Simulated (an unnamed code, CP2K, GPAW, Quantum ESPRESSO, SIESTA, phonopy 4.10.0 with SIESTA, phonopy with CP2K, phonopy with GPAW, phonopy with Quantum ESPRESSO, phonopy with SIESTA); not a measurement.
# AgSnI3 (Pm-3m): modes at Γ in several programs, part 2 of 2

Wanted: relaxed cell and Γ modes of AgSnI3 (Pm-3m), from more than one program.

Quantum ESPRESSO 7.5; DFT LDA, scalar-relativistic, plane waves, JTH PAW pseudopotentials (first level; the others are named where they enter).

So far, highest optical zone-centre mode (no LO-TO term) (cm⁻¹): step 5 (from forces to phonons, Quantum ESPRESSO LDA (own cell)) 126; step 7 (from forces to phonons, GPAW LDA) 126; step 10 (force constants by phonopy, CP2K LDA DZVP-MOLOPT-SR-GTH) 123.

The structure was built from a prototype and need not be the compound's stable phase.

**12. Forces on displaced atoms, SIESTA LDA DZP**

Strictly confined atomic orbitals (DZP) keep the basis small; forces then carry an error of the basis and a ripple from the real-space grid.

This step: DFT LDA, numerical atomic orbitals (DZP), PseudoDojo norm-conserving pseudopotentials converted to PSML (SIESTA 5.4.2).

forces.py

```python
import os
import numpy as np
from ase.io import read, write
from ase.units import Rydberg
from ase.calculators.siesta import Siesta
from ase.calculators.siesta.parameters import Species
from glob import glob

def calculator(label):
    return Siesta(label='siesta', directory=label, command='mpirun -n 4 siesta < PREFIX.fdf > PREFIX.out', xc='PW92', basis_set='DZP',
                  energy_shift=0.002 * Rydberg, mesh_cutoff=800 * Rydberg, spin='non-polarized', pseudo_path=os.path.abspath('pseudo'), symlink_pseudos=True,
                  species=[Species(symbol=e, basis_set='DZP', pseudopotential=e + '.psml') for e in ['Ag', 'Sn', 'I']],
                  fdf_arguments={'kgrid.MonkhorstPack': ['6 0 0 0.0', '0 6 0 0.0', '0 0 6 0.0'], 'SCF.DM.Tolerance': 1e-6, 'MaxSCFIterations': 200, 'SCF.MustConverge': True,
                                 'ElectronicTemperature': '0.1 eV', 'SCF.Mixer.Weight': 0.2, 'SCF.Mixer.History': 8, 'Diag.ParallelOverK': True,
                                 'Grid.CellSampling': ['0.5 0.5 0.0', '0.5 0.0 0.5', '0.0 0.5 0.5']})

forces = []
for name in sorted(glob('POSCAR-*')):
    atoms = read(name, format='vasp')
    atoms.calc = calculator(name.replace('POSCAR', 'disp'))
    forces.append(atoms.get_forces())
    print(name, 'energy', round(atoms.get_potential_energy(), 6), 'eV  largest force', round(float(abs(forces[-1]).max()), 5), 'eV/A', flush=True)
np.save('forces.npy', np.array(forces))
```

POSCAR

```
Ag Sn I 
 1.0000000000000000
     5.8345682000000005    0.0000000000000000    0.0000000000000000
     0.0000000000000000    5.8345682000000005    0.0000000000000000
     0.0000000000000000    0.0000000000000000    5.8345682000000005
 Ag  Sn  I  
   1   1   3
Direct
  0.0000000000000000  0.0000000000000000  0.0000000000000000
  0.5000000000000000  0.5000000000000000  0.5000000000000000
  0.5000000000000000  0.5000000000000000  0.0000000000000000
  0.5000000000000000  0.0000000000000000  0.5000000000000000
  0.0000000000000000  0.5000000000000000  0.5000000000000000
```

displace.py

```python
import phonopy
from phonopy.interface.calculator import read_crystal_structure, write_supercells_with_displacements

cell, info = read_crystal_structure('POSCAR', interface_mode='vasp')
ph = phonopy.Phonopy(cell, supercell_matrix=[1, 1, 1], primitive_matrix='P')
ph.generate_displacements(distance=0.01)
write_supercells_with_displacements('vasp', ph.supercell, ph.supercells_with_displacements)
ph.save('phonopy_disp.yaml')
print(len(ph.supercells_with_displacements), 'displaced supercells of', len(ph.supercell), 'atoms')
```

Started as:

```console
$ python displace.py
$ python forces.py
```

Numbers from this step:

- net force left over, by displaced cell: 2.00e-5, 2.40e-4, 8.00e-5 eV/Å

The largest force components lie between 0.011 and 0.045 eV/Å.

**13. From forces to phonons, SIESTA LDA DZP**

phonons.py

```python
import numpy as np
import phonopy

ph = phonopy.load('phonopy_disp.yaml', produce_fc=False, is_nac=False)
f = np.load('forces.npy')
ph.forces = f - f.mean(axis=1, keepdims=True)
ph.produce_force_constants()
ph.symmetrize_force_constants()
ph.run_qpoints([[0, 0, 0]])
print('THz', np.round(ph.qpoints.frequencies[0], 3))
ph.set_irreps([0, 0, 0], degeneracy_tolerance=0.05)
ph.show_irreps()
```

Started as:

```console
$ python phonons.py
```

Worked out from the results:

```yaml
highest_optical_zone_centre_mode_no_lo_to_term: 145.4 cm⁻¹
lowest_optical_zone_centre_mode: -62.27 cm⁻¹
```

No LO-TO term; unit eigenvectors of the mass-weighted matrix. The modes at Γ (shares of kinetic energy by element, %) (negative means imaginary):

```tsv
mode	frequency (cm⁻¹)	symmetry	Ag %	Sn %	I %
1	-62.3	T1u	73	0	27
2	-62.3	T1u	73	0	27
3	-62.3	T1u	73	0	27
4	-31.2	T2u	0	0	100
5	-31.2	T2u	0	0	100
6	-31.2	T2u	0	0	100
7	0.0	T1u	18	20	63
8	0.0	T1u	18	20	63
9	0.0	T1u	18	20	63
10	4.5	T1u	10	48	42
11	4.5	T1u	10	48	42
12	4.5	T1u	10	48	42
13	145.4	T1u	0	32	68
14	145.4	T1u	0	32	68
15	145.4	T1u	0	32	68
```

Displacements in mode 2 (-62.3 cm⁻¹), the largest set to 1:
```
Ag1 -0.03 -0.55  1.00
Sn2  0.00 -0.02  0.04
I3   0.01  0.22 -0.09
I4   0.01  0.05 -0.40
I5   0.00  0.22 -0.40
```

Displacements in mode 13 (145.4 cm⁻¹), the largest set to 1:
```
Ag1  0.00 -0.01  0.00
Sn2  0.00 -0.73  0.56
I3   0.00 -0.16 -0.76
I4   0.00  1.00  0.12
I5   0.00 -0.16  0.12
```

The highest optical mode goes from 126 cm⁻¹ in the first level to 145 cm⁻¹ in the same cell.

**14. The two compared: Quantum ESPRESSO LDA JTH PAW 40 (own cell) and SIESTA LDA DZP**

Worked out from the results:

| Property | Result |
| --- | --- |
| root-mean-square difference | 12.32 cm⁻¹ |
| largest difference | 19.51 cm⁻¹ |

Optical modes, paired by symmetry label. Frequencies side by side, by row:

```tsv
q (reciprocal lattice)	mode	Quantum ESPRESSO LDA JTH PAW 40 (own cell) (cm⁻¹)	SIESTA LDA DZP (cm⁻¹)
0 0 0	1	-61.02	-62.27
0 0 0	2	-61.02	-62.27
0 0 0	3	-61.02	-62.27
0 0 0	4	-26.66	-31.23
0 0 0	5	-26.66	-31.23
0 0 0	6	-26.66	-31.23
0 0 0	10	18.82	4.52
0 0 0	11	18.82	4.52
0 0 0	12	18.82	4.52
0 0 0	13	125.9	145.4
0 0 0	14	125.9	145.4
0 0 0	15	125.9	145.4
```

The largest difference on the solved modes is 19.5 cm⁻¹, 15 % of the first level's highest frequency, on a mode that goes from 126 to 145 cm⁻¹.

**15. All levels side by side**

Results are set side by side.

Optical modes at the zone centre, no LO-TO term. Levels:

```tsv
level	volume (Å³/atom)	highest (cm⁻¹)	median (cm⁻¹)	lowest optical (cm⁻¹)	imaginary modes
Quantum ESPRESSO LDA JTH PAW 40 (own cell)	39.72	125.9	-3.9	-61	6
GPAW LDA 600	39.72	125.6	-2.5	-60.8	6
CP2K LDA DZVP-MOLOPT-SR-GTH 800	39.72	122.8	-21.6	-63.7	9
SIESTA LDA DZP	39.72	145.4	-13.4	-62.3	6
```

The highest mode spans 122.8 to 145.4 cm⁻¹ over the rows.

**16. Results**

```
space group after relaxation                                                : Pm-3m
highest and lowest optical mode, Quantum ESPRESSO LDA JTH PAW 40 (own cell) : 126 and -61 cm⁻¹
highest and lowest optical mode, GPAW LDA 600                               : 126 and -61 cm⁻¹
highest and lowest optical mode, CP2K LDA DZVP-MOLOPT-SR-GTH 800            : 123 and -64 cm⁻¹
highest and lowest optical mode, SIESTA LDA DZP                             : 145 and -62 cm⁻¹
highest optical zone-centre mode (no LO-TO term) (first level)              : 125.9 cm⁻¹
```

**Reading.** With Quantum ESPRESSO LDA the optical modes of AgSnI3 at the zone centre run from 61i to 126 cm⁻¹, so the structure is a saddle point at this level. In the first level's cell, GPAW LDA 600 misses Quantum ESPRESSO LDA JTH PAW 40 by 0.87 %, and CP2K LDA DZVP-MOLOPT-SR-GTH 800, the farthest, misses it by 12 % of its highest frequency (root mean square). Of the further levels GPAW LDA 600 and SIESTA LDA DZP stand closest, 10 % apart by the same measure. Imaginary modes count as negative numbers here; near zero a small change of the force constants moves a frequency far, so these shares overstate differences in soft modes and another measure could rank the levels otherwise. Where modes are paired by rank, a crossing of modes can hide larger changes than these shares show. Every level has imaginary modes at the zone centre, so this structure is a saddle point. These are harmonic frequencies at zero temperature: anharmonic shifts and linewidths and thermal expansion are left out. Spin-orbit coupling is left out, which can matter for the heavy elements here. In a metal the frequencies hang on the k mesh and the smearing, most of all near Kohn anomalies. The unnamed code's run uses PAW files made for PBE under another functional. The structure is a hypothetical one, built on a prototype. The electrons are smeared by 0.0999611 and 0.1 eV in the forces, which acts like an electron temperature; in a metal or semimetal, modes can move by several per cent with it and with the k mesh.

[Host names and launcher messages were left out of these logs when they were recorded.]

[Logs are printed without paths, hosts, clocks, repeated set-up lines and the standing remarks that a program may print on its own settings, such as how far it seeks lower states.]

[Hosts, paths, dates, database ids (printed as entryN), source tags and the programs' standing remarks are cut or masked in the printed files.]
